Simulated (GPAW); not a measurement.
# A Sn chain with one Li atom in line: relaxation, then transmission at several levels

How well does a Sn chain with one Li atom in line conduct once its atoms have relaxed, and how much do cheaper levels lose?

Method: GPAW LCAO, PAW setups; relaxation of the junction within the symmetry of its start, lead ends held, in the first sound run; inputs show where later runs differ, in GPAW 26.7.0.

Report form: the programs' logs are mostly left out.

## Step 1: Set-up

The cell holds 13 atoms: 12 Sn and 1 Li. Cell: a = 9.000 Å, b = 9.000 Å, c = 35.774 Å, α = 90.0°, β = 90.0°, γ = 90.0°. Regions: left lead, 6 atoms (6 Sn); channel, 1 atom (1 Li); right lead, 6 atoms (6 Sn). Vacuum lies along a and b. The structure is stacked along c, and the current runs across the ab planes.

## Step 2: Relaxing the atoms

Transmission follows bond lengths closely, so the atoms between the held lead ends are relaxed first, within whatever symmetry the start has.

Input file run.py:

```python
import json
from ase import Atoms
from ase.constraints import FixAtoms
from ase.optimize import BFGS
from gpaw import GPAW, FermiDirac

device = Atoms(
    ['Sn', 'Sn', 'Sn', 'Sn', 'Sn', 'Sn', 'Li', 'Sn', 'Sn', 'Sn', 'Sn', 'Sn', 'Sn'],
    positions=[
        [4.50000, 4.50000, 1.37500],
        [4.50000, 4.50000, 4.12500],
        [4.50000, 4.50000, 6.87500],
        [4.50000, 4.50000, 9.62500],
        [4.50000, 4.50000, 12.37500],
        [4.50000, 4.50000, 15.12500],
        [4.50000, 4.50000, 17.88680],
        [4.50000, 4.50000, 20.64860],
        [4.50000, 4.50000, 23.39860],
        [4.50000, 4.50000, 26.14860],
        [4.50000, 4.50000, 28.89860],
        [4.50000, 4.50000, 31.64860],
        [4.50000, 4.50000, 34.39860]],
    cell=[[9.0, 0.0, 0.0], [0.0, 9.0, 0.0], [0.0, 0.0, 35.7736]],
    pbc=True)

device.set_constraint(FixAtoms([0, 1, 2, 3, 4, 8, 9, 10, 11, 12]))
device.calc = GPAW(mode='lcao', basis='dzp', xc='PBE', h=0.18,
                   kpts={'size': (1, 1, 2), 'gamma': True},
                   symmetry={'tolerance': 1e-3, 'extra_ids': [1, 1, 1, 1, 1, 0, 0, 0, 1, 1, 1, 1, 1]},
                   occupations=FermiDirac(0.1), maxiter=250,
                   mixer=dict(beta=0.1, nmaxold=8, weight=100.0),
                   convergence=dict(density=0.0001), txt='relax.txt')
path = []
opt = BFGS(device, maxstep=0.15)
opt.attach(lambda: path.append((device.get_potential_energy(), device.positions.tolist(), device.get_forces().tolist())))
relaxed = bool(opt.run(fmax=0.05, steps=50))
json.dump(dict(relaxed=relaxed, path=path, positions=device.positions.tolist(), moments=device.get_magnetic_moments().tolist(),
               forces=device.get_forces(apply_constraint=False).tolist()), open('result.json', 'w'))
```

On the command line:

```sh
$ OMP_NUM_THREADS=1 OPENBLAS_NUM_THREADS=1 python run.py
```

Wall time 4.6 min (1 thread of Arm Neoverse V1, shared host); peak memory 1.6 GiB.

Step by step:

```csv
step,energy less that of the first step (eV),largest force (eV/Å)
1,0.0000,0.8545
2,-0.0221,0.7888
3,-0.0914,0.5705
4,-0.1106,0.0604
5,-0.1120,0.0527
6,-0.1033,0.4061
7,-0.1127,0.0412
```

The atoms that moved most (Å):

```csv
atom,dx,dy,dz,length
Sn8,0.000,0.000,0.108,0.108
Sn6,0.000,0.000,-0.108,0.108
```

The relaxation lowered the energy of the cell by 0.113 eV (energies extrapolated to zero smearing; the optimiser's log prints free energies). The largest force left on a free atom is 0.041 eV/Å.

## Step 3: Double-zeta polarised basis

The script solves lead and junction separately, takes H and S in the orbital basis, and joins semi-infinite leads through their self-energies; the dzp basis is the working standard.

This step: GPAW LCAO, PAW setups; Landauer transmission from Green's functions with principal layers (ASE), zero bias (GPAW 26.7.0).

Input file run.py:

```python
import json
import numpy as np
from ase import Atoms
from ase.transport.calculators import TransportCalculator
from gpaw import GPAW, FermiDirac
from gpaw.lcao.tools import get_lcao_hamiltonian
from scipy.linalg import eigh

# The junction with lead layers at both ends, along the third cell vector
device = Atoms(
    ['Sn', 'Sn', 'Sn', 'Sn', 'Sn', 'Sn', 'Li', 'Sn', 'Sn', 'Sn', 'Sn', 'Sn', 'Sn'],
    positions=[
        [4.50000, 4.50000, 1.37500],
        [4.50000, 4.50000, 4.12500],
        [4.50000, 4.50000, 6.87500],
        [4.50000, 4.50000, 9.62500],
        [4.50000, 4.50000, 12.37500],
        [4.50000, 4.50000, 15.01723],
        [4.50000, 4.50000, 17.88680],
        [4.50000, 4.50000, 20.75637],
        [4.50000, 4.50000, 23.39860],
        [4.50000, 4.50000, 26.14860],
        [4.50000, 4.50000, 28.89860],
        [4.50000, 4.50000, 31.64860],
        [4.50000, 4.50000, 34.39860]],
    cell=[[9.0, 0.0, 0.0], [0.0, 9.0, 0.0], [0.0, 0.0, 35.7736]],
    pbc=True)

# One principal layer of the lead: the first 3 atoms of the device
lead = Atoms(
    ['Sn', 'Sn', 'Sn'],
    positions=[
        [4.50000, 4.50000, 1.37500],
        [4.50000, 4.50000, 4.12500],
        [4.50000, 4.50000, 6.87500]],
    cell=[[9.0, 0.0, 0.0], [0.0, 9.0, 0.0], [0.0, 0.0, 8.25]],
    pbc=True)

settings = dict(mode='lcao', basis='dzp', xc='PBE', h=0.2,
                occupations=FermiDirac(0.1), maxiter=250,
                mixer=dict(beta=0.1, nmaxold=8, weight=100.0),
                convergence=dict(density=0.0001))
energies = np.arange(-2, 2 + 1e-9, 0.025)
eta = 0.0001
n1, n2 = 1, 1
# k and -k transmit alike, so half of the mesh across the current serves
mesh = [(i, j) for i in range(n1) for j in range(n2) if (i, j) <= (-i % n1, -j % n2)]
weights = np.array([1 if (i, j) == (-i % n1, -j % n2) else 2 for i, j in mesh]) / (n1 * n2)


def ground_state(atoms, size, txt):
    atoms.calc = GPAW(kpts={'size': size, 'gamma': True}, symmetry={'tolerance': 1e-3}, txt=txt, **settings)
    atoms.get_potential_energy()
    return atoms.calc.get_fermi_level()


def blocks(atoms, fermi, points, nz, cells):
    """H - E_F S and S between cell 0 and the cells above it, at each point across the current."""
    kz = np.arange(nz) / nz
    calc = atoms.calc.fixed_density(kpts=[(*k, z) for k in points for z in kz], symmetry='off', txt=None)
    H, S = get_lcao_hamiltonian(calc)
    H = (H - fermi * S).reshape(len(H), len(points), nz, *S.shape[1:])
    S = S.reshape(H.shape[1:])
    phases = [np.exp(-2j * np.pi * kz * R) / nz for R in cells]
    return [(np.einsum('skzij,z->ksij', H, p), np.einsum('kzij,z->kij', S, p)) for p in phases]


def pair(a, b):
    return np.block([[a, b], [b.T.conj(), a]])


def count_channels(h, s, cells, nk=240):
    """Half the number of times that the lead's bands cross each energy, unfolded to its shortest repeat."""
    b = len(h) // cells
    bands = []
    for k in (np.arange(nk + 1) + 0.5) / nk:
        hk, sk = h[:b, :b].copy(), s[:b, :b].copy()
        for R in range(1, cells):
            phase, block = np.exp(2j * np.pi * k * R), slice(R * b, (R + 1) * b)
            hk += h[:b, block] * phase + (h[:b, block] * phase).T.conj()
            sk += s[:b, block] * phase + (s[:b, block] * phase).T.conj()
        w, u = eigh(sk)
        x = u[:, w > 1e-5] / w[w > 1e-5]**0.5  # drop near-dependent combinations
        bands.append(np.r_[eigh(x.T.conj() @ hk @ x, eigvals_only=True), [1e9] * (w <= 1e-5).sum()])
    below = np.array(bands)[:, :, None] < energies
    return (below[1:] != below[:-1]).sum((0, 1)) / 2


fermi_lead = ground_state(lead, (1, 1, 14), 'lead.txt')
fermi_device = ground_state(device, (1, 1, 2), 'device.txt')
T, channels, eigen, tail, misfit, shifts = [], [], [], 0.0, 0.0, []
for first in range(0, len(mesh), 657):
    points = [(i / n1, j / n2) for i, j in mesh[first:first + 657]]
    (H0k, S0k), (H1k, S1k), (H2k, _) = blocks(lead, fermi_lead, points, 5, range(3))
    [(Hk, Sk)] = blocks(device, fermi_device, points, 2, [0])
    tail = max(tail, abs(H2k).max())
    for H0, S0, H1, S1, H, S in zip(H0k, S0k, H1k, S1k, Hk, Sk):
        n = len(S0)
        # Shift the lead onto the potential of the device's first layer
        shift = ((H[:, 0, 0] - H0[:, 0, 0]) / S0[0, 0]).real.mean()
        shifts.append(shift)
        misfit = max(misfit, abs(H[:, :n, :n] - H0 - shift * S0).max())
        Tk, Ck, Ek = [], [], []
        for s in range(len(H)):
            t = s % len(H0)  # a lead without moments serves both spins
            h1, s1 = pair(H0[t] + shift * S0, H1[t] + shift * S1), pair(S0, S1)
            leads = dict(h1=h1, s1=s1, energies=energies, eta=eta, eta1=eta, eta2=eta)
            calc = TransportCalculator(h=H[s], s=S, eigenchannels=3, **leads)
            Tk.append(calc.get_transmission())
            Ek.append(np.sort(calc.eigenchannels_ne, axis=0)[::-1])
            Ck.append(count_channels(h1, s1, 6))
        T.append(Tk)
        channels.append(Ck)
        eigen.append(Ek)
T, channels = np.array(T), np.array(channels)
mean, open_channels = np.einsum('kse,k->se', T, weights), np.einsum('kse,k->se', channels, weights)

print(f'basis functions: device {len(S)}, principal layer {n}')
print(f'Fermi level: lead {fermi_lead:.4f} eV, device {fermi_device:.4f} eV; lead shifted by {np.mean(shifts):.4f} eV')
print(f'largest coupling past the next layer {tail:.2e} eV, largest misfit of the first layer {misfit:.3f} eV')
print('  E-E_F (eV)   ' + 'T (one spin)  channels')
for e, t, c in zip(energies, mean.T, open_channels.T):
    print(f'{e:10.3f}  ', *[f'{x:11.4e}' for x in t], *[f'{x:9.4f}' for x in c])

kT = 8.617333e-5 * 300
fine = np.linspace(energies[0], energies[-1], 4001)
both = np.exp(np.interp(fine, energies, np.log(np.maximum(mean.sum(0) * 2 / len(mean), 1e-30))))
fermi = lambda mu: 1 / (1 + np.exp(np.clip((fine - mu) / kT, -200, 200)))
slope = fermi(0) * (1 - fermi(0)) / kT
G = np.trapezoid(both * slope, fine) / 2
seebeck = -np.trapezoid(both * slope * fine, fine) / (2 * G * 300) * 1e6
print(f'conductance at 300 K: {G:.5g} G0 a cell; thermopower {seebeck:.4g} uV/K')
bias = [0.1, 0.2, 0.5, 1.0, 1.5, 2.0]
current = [38.74 * np.trapezoid(both * (fermi(V / 2) - fermi(-V / 2)), fine) for V in bias]
for V, I in zip(bias, current):
    print(f'current from the zero-bias T(E) at {V} V: {I:.5g} uA')
zero = abs(energies).argmin()
json.dump(dict(energies=energies.tolist(), T=mean.tolist(), channels=open_channels.tolist(), G=G, seebeck=seebeck,
               bias=bias, current=current, tail=tail, misfit=misfit, shift=np.mean(shifts), n_device=len(S), n_lead=n,
               fermi=[fermi_lead, fermi_device], energy=device.get_potential_energy(),
               moments=device.get_magnetic_moments().tolist(), mesh=mesh, weights=weights.tolist(),
               T_k=T[:, :, zero].tolist(), eigen=np.array(eigen[0]).tolist()), open('result.json', 'w'))
```

It took 57 s on 1 thread; peak memory 1.2 GiB.

Numbers from this step:

```
conductance                                    : 0.1354 G₀
thermopower                                    : -2.654 μV/K
largest coupling past the next principal layer : 3.84e-7 eV
largest misfit of the first principal layer    : 0.05784 eV
shift that aligns the lead                     : -0.003872 eV
basis functions of the junction                : 281
basis functions of a principal layer           : 69
transmission at the Fermi level (one spin)     : 0.1361
```

One spin. Transmission, zone mean against energy, zero at the Fermi level:

```csv
energy (eV),"transmission, zone mean"
-2.000,0.0162
-1.900,0.0169
-1.800,0.0178
-1.700,0.0188
-1.600,0.0199
-1.500,0.0212
-1.400,0.0227
-1.300,0.0242
-1.200,0.0260
-1.100,0.0280
-1.000,0.0301
-0.900,0.0324
-0.800,0.0447
-0.700,0.0546
-0.600,0.0664
-0.500,0.0773
-0.400,0.0879
-0.300,0.100
-0.200,0.115
-0.100,0.128
0.000,0.136
0.100,0.138
0.200,0.136
0.300,0.135
0.400,0.136
0.500,0.140
0.600,0.146
0.700,0.155
0.800,0.167
0.900,0.181
1.000,0.198
1.100,0.217
1.200,0.239
1.300,0.264
1.400,0.290
1.425,0.295
1.500,0.323
1.600,0.355
1.700,0.390
1.800,0.429
1.900,0.470
2.000,0.514
```

Not self-consistent under bias; the bias window is split evenly. The current through one cell, from the zero-bias transmission by bias:

```csv
bias (V),"current through one cell, from the zero-bias transmission (μA)"
0.100,1.05
0.200,2.08
0.500,5.04
1.000,9.46
1.500,13.6
2.000,17.7
```

Transmission of the three most open eigenchannels against energy, zero at the Fermi level:

```csv
energy (eV),channel 1,channel 2 = channel 3
-2.000,0.0162,0
-1.800,0.0178,0
-1.600,0.0199,0
-1.400,0.0227,0
-1.200,0.0260,0
-1.000,0.0301,0
-0.800,0.0349,0.00487
-0.600,0.0406,0.0129
-0.400,0.0473,0.0203
-0.200,0.0552,0.0298
0.000,0.0645,0.0358
0.200,0.0756,0.0303
0.400,0.0889,0.0235
0.600,0.105,0.0205
0.800,0.125,0.0209
1.000,0.150,0.0239
1.200,0.181,0.0289
1.400,0.219,0.0351
1.600,0.270,0.0420
1.800,0.330,0.0492
2.000,0.402,0.0563
```

Couplings past the next layer reach 3.8e-7 eV, small enough to drop; the matrix elements of the cell's first layer differ from the bulk lead's by up to 0.058 eV. That layer keeps its own values in the calculation, and only beyond it is the lead taken as perfect. The Fermi levels of lead and junction count from different zeros of potential, one for each periodic cell; with both set to zero, the small remaining shift is what aligns them. By hand: G = 0.1354 × 77.48 μS = 10.5 μS, a resistance of 95.3 kΩ; at 0.1 V a linear junction would pass 1.05 μA, and the integral over the bias window gives 1.05 μA. Mott's formula, S = -(π²/3)(k_B²T/e) d ln T/dE, has the prefactor 7.33 μV/K·eV at 300 K; T = 0.1347 at -0.025 eV and 0.1371 at 0.025 eV give a slope of 0.347 per eV and S = -2.54 μV/K, beside -2.65 μV/K from the thermal integral, which interpolates the same grid.

## Step 4: Single-zeta polarised basis

One radial function a shell plus polarisation makes the matrices smaller; the question is what that costs.

Edit run.py of step 3 so:

```diff
@@ -38,3 +38,3 @@
 
-settings = dict(mode='lcao', basis='dzp', xc='PBE', h=0.2,
+settings = dict(mode='lcao', basis='szp(dzp)', xc='PBE', h=0.2,
                 occupations=FermiDirac(0.1), maxiter=250,
```

Run time: 41 s. Hardware: 1 thread; peak memory 1.1 GiB.

Numbers from this step:

```yaml
conductance: 0.1218 G₀
thermopower: -2.600 μV/K
largest_coupling_past_the_next_principal_layer: 3.63e-7 eV
largest_misfit_of_the_first_principal_layer: 0.05825 eV
shift_that_aligns_the_lead: -0.01290 eV
basis_functions_of_the_junction: 172
basis_functions_of_a_principal_layer: 42
transmission_at_the_fermi_level_one_spin: 0.1224
```

One spin. The transmission, zone mean by energy, zero at the Fermi level:

energy (eV), transmission, zone mean and a bar:
```
   -2.000      0.012 
   -1.900      0.013 
   -1.800      0.014 
   -1.700      0.015 
   -1.600      0.016 
   -1.500      0.017 
   -1.400      0.018 
   -1.300      0.020 
   -1.200      0.021 #
   -1.100      0.023 #
   -1.000      0.025 #
   -0.900      0.027 #
   -0.800      0.029 #
   -0.700      0.050 ##
   -0.600      0.060 ###
   -0.500      0.070 ####
   -0.400      0.080 ####
   -0.300      0.092 #####
   -0.200      0.104 ######
   -0.100      0.115 #######
    0.000      0.122 #######
    0.100      0.124 #######
    0.200      0.123 #######
    0.300      0.121 #######
    0.400      0.122 #######
    0.500      0.125 #######
    0.600      0.131 ########
    0.700      0.139 ########
    0.800      0.150 #########
    0.900      0.163 ##########
    1.000      0.179 ###########
    1.100      0.197 ############
    1.200      0.217 #############
    1.300      0.240 ###############
    1.400      0.272 #################
    1.500      0.292 ##################
    1.600      0.322 ####################
    1.700      0.356 ######################
    1.800      0.392 #########################
    1.900      0.432 ###########################
    2.000      0.474 ##############################
```

Not self-consistent under bias; the bias window is split evenly. The current through one cell, from the zero-bias transmission by bias:

```csv
bias (V),"current through one cell, from the zero-bias transmission (μA)"
0.100,0.942
0.200,1.87
0.500,4.54
1.000,8.53
1.500,12.2
2.000,15.9
```

Transmission of the three most open eigenchannels against energy, zero at the Fermi level:

```csv
energy (eV),channel 1,channel 2 = channel 3
-2.000,0.0123,0
-1.900,0.0130,0
-1.800,0.0138,0
-1.700,0.0147,0
-1.600,0.0158,0
-1.500,0.0170,0
-1.400,0.0183,0
-1.300,0.0197,0
-1.200,0.0213,0
-1.100,0.0230,0
-1.000,0.0249,0
-0.900,0.0270,0
-0.800,0.0293,4.7e-6
-0.700,0.0317,0.00905
-0.600,0.0344,0.0128
-0.500,0.0373,0.0164
-0.400,0.0405,0.0200
-0.300,0.0440,0.0239
-0.200,0.0478,0.0281
-0.100,0.0520,0.0317
0.000,0.0565,0.0330
0.100,0.0615,0.0313
0.200,0.0670,0.0278
0.300,0.0731,0.0240
0.400,0.0798,0.0210
0.500,0.0872,0.0188
0.600,0.0955,0.0177
0.700,0.105,0.0173
0.800,0.115,0.0175
0.900,0.126,0.0184
1.000,0.139,0.0197
1.100,0.154,0.0215
1.200,0.170,0.0236
1.300,0.188,0.0260
1.400,0.215,0.0286
1.500,0.229,0.0313
1.600,0.254,0.0341
1.700,0.282,0.0370
1.800,0.312,0.0402
1.900,0.345,0.0435
2.000,0.381,0.0469
```

The conductance, 0.122 G₀, lies 10 % below that of the dzp run.

## Step 5: Minimal basis

The minimal basis is the cheapest rung: no second zeta and no polarisation.

Edit run.py of step 4 so:

```diff
@@ -38,3 +38,3 @@
 
-settings = dict(mode='lcao', basis='szp(dzp)', xc='PBE', h=0.2,
+settings = dict(mode='lcao', basis='sz(dzp)', xc='PBE', h=0.2,
                 occupations=FermiDirac(0.1), maxiter=250,
```

It took 33 s on 1 thread; peak memory 1.1 GiB.

This step gave:

```
conductance                                    : 0.1928 G₀
thermopower                                    : -4.094 μV/K
largest coupling past the next principal layer : 4.07e-7 eV
largest misfit of the first principal layer    : 0.08805 eV
shift that aligns the lead                     : -0.001152 eV
basis functions of the junction                : 109
basis functions of a principal layer           : 27
transmission at the Fermi level (one spin)     : 0.1928
```

One spin. The transmission, zone mean by energy, zero at the Fermi level:

```csv
energy (eV),"transmission, zone mean"
-2.000,0.0623
-1.900,0.0643
-1.800,0.0666
-1.700,0.0693
-1.600,0.0722
-1.500,0.0755
-1.400,0.0792
-1.300,0.0832
-1.200,0.0876
-1.100,0.0923
-1.000,0.0975
-0.900,0.103
-0.800,0.114
-0.700,0.122
-0.600,0.131
-0.500,0.140
-0.400,0.149
-0.300,0.159
-0.200,0.171
-0.100,0.182
0.000,0.193
0.100,0.203
0.200,0.214
0.300,0.226
0.400,0.240
0.500,0.255
0.600,0.272
0.700,0.291
0.800,0.312
0.900,0.335
1.000,0.360
1.100,0.387
1.200,0.417
1.300,0.450
1.400,0.484
1.500,0.522
1.600,0.560
1.700,0.602
1.800,0.645
1.900,0.690
2.000,0.735
```

The conductance, 0.193 G₀, lies 42 % above that of the dzp run.

## Step 6: revPBE in the dzp basis: xc = "revPBE"

Back in the dzp basis, the functional changes from PBE to revPBE, to set the spread between functionals beside that between bases.

Edit run.py of step 5 so:

```diff
@@ -38,3 +38,3 @@
 
-settings = dict(mode='lcao', basis='sz(dzp)', xc='PBE', h=0.2,
+settings = dict(mode='lcao', basis='dzp', xc='revPBE', h=0.2,
                 occupations=FermiDirac(0.1), maxiter=250,
```

Run time: 58 s. Hardware: 1 thread; peak memory 1.2 GiB.

Numbers from this step:

| Item | Value |
| --- | --- |
| conductance | 0.1252 G₀ |
| thermopower | -2.483 μV/K |
| largest coupling past the next principal layer | 3.82e-7 eV |
| largest misfit of the first principal layer | 0.05937 eV |
| shift that aligns the lead | -0.002655 eV |
| basis functions of the junction | 281 |
| basis functions of a principal layer | 69 |
| transmission at the Fermi level (one spin) | 0.1259 |

One spin. The transmission, zone mean by energy, zero at the Fermi level:

```csv
energy (eV),"transmission, zone mean"
-2.000,0.0151
-1.900,0.0157
-1.800,0.0165
-1.700,0.0174
-1.600,0.0185
-1.500,0.0196
-1.400,0.0209
-1.300,0.0224
-1.200,0.0240
-1.100,0.0257
-1.000,0.0276
-0.900,0.0296
-0.800,0.0422
-0.700,0.0506
-0.600,0.0619
-0.500,0.0721
-0.400,0.0818
-0.300,0.0932
-0.200,0.106
-0.100,0.119
0.000,0.126
0.100,0.127
0.200,0.125
0.300,0.124
0.400,0.125
0.500,0.128
0.600,0.134
0.700,0.142
0.800,0.153
0.900,0.166
1.000,0.182
1.100,0.200
1.200,0.220
1.300,0.242
1.400,0.267
1.500,0.298
1.600,0.327
1.700,0.360
1.800,0.396
1.900,0.435
2.000,0.476
```

The conductance, 0.125 G₀, lies 7.5 % below that of the dzp run.

(Continued in part 2 of 2.)

[Logs are printed without paths, hosts, clocks, repeated set-up lines and the standing remarks that a program may print on its own settings, such as how far it seeks lower states.]

[Hosts, paths, dates, database ids (printed as entryN), source tags and the programs' standing remarks are cut or masked in the printed files.]
